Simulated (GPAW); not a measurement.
# one Ca atom in an Au chain: current against bias, fitted and tested on a withheld row

System: one Ca atom in an Au chain, 10 Au and 1 Ca in the cell. Cell as run: a = 9.000, b = 9.000, c = 29.623 Å, angles 90.0, 90.0, 90.0°, 11 atoms. From the study “Conductance along a series: segments of Ca in an Au chain”.

Method: GPAW LCAO, PAW setups; Landauer transmission from Green's functions with principal layers (ASE), zero bias; GPAW LCAO, PAW setups; Landauer transmission from Green's functions with principal layers (ASE), zero bias (GPAW 26.7.0). Settings shared by all rows: foreign atoms 1, DZP basis, LDA, grid spacing 0.2 Å, smearing width 0.1 eV, energies (-2, 2, 0.05) eV, broadening 0.0001 eV, 15 k-points along the leads, period 7.8 Å, temperature 200 K. The geometry was built from estimated bond lengths and not relaxed, so the numbers describe this model structure. Spin-orbit coupling is left out, which matters for the heavy atoms here. The currents use the zero-bias T(E) throughout, which holds only while the bias is small against the distance to the nearest feature.

Current through one cell, from the zero-bias transmission. not self-consistent under bias; the bias window is split evenly.

Results; the value marked ? is withheld:

```tsv
bias (V)	current (μA)
0.1	4.90
0.2	9.81
0.5	24.93
1	?
1.5	76.51
2	100.29
```

Choose a law, fit it, and give the withheld current (bias = 1 V).

**Law.** With a transmission fixed at zero bias and a window split evenly, the current is odd in the bias: the first term is the conductance and the next ones follow the change of the transmission across the window. In symbols, I = c1 V + c3 V³ + c5 V⁵, with current in μA.

**Fit.** Least squares on 5 rows gives c1 = 49.4326, c3 = 1.3726 and c5 = -0.29865.

```tsv
bias (V)	computed	fit	computed − fit
0.1	4.90	4.945	-0.045
0.2	9.81	9.897	-0.087
0.5	24.93	24.879	0.051
1.5	76.51	76.514	-0.004
2	100.29	100.289	0.001
```

In this fit the linear term is a conductance of 0.638 G₀ (G₀ = 77.48 μS).

**Prediction.** At bias = 1 V the law predicts 50.507 μA. The computed value is 51.37 μA, 0.863 above the prediction (1.7 % of it). The row lies between fitted rows, so this is an interpolation. The miss is 17 times the rms residual of the fit, 0.050.

Cost of the run (GPAW, transmission, LDA, LCAO, CaAu10, 11 atoms, k-mesh 1×1×3, basis dzp, transverse mesh 1×1): 87 s of wall time on 1 thread of Arm Neoverse V1, shared host.

[Logs are printed without paths, hosts, clocks, repeated set-up lines and the standing remarks that a program may print on its own settings, such as how far it seeks lower states.]

[Hosts, paths, dates, database ids (printed as entryN), source tags and the programs' standing remarks are cut or masked in the printed files.]
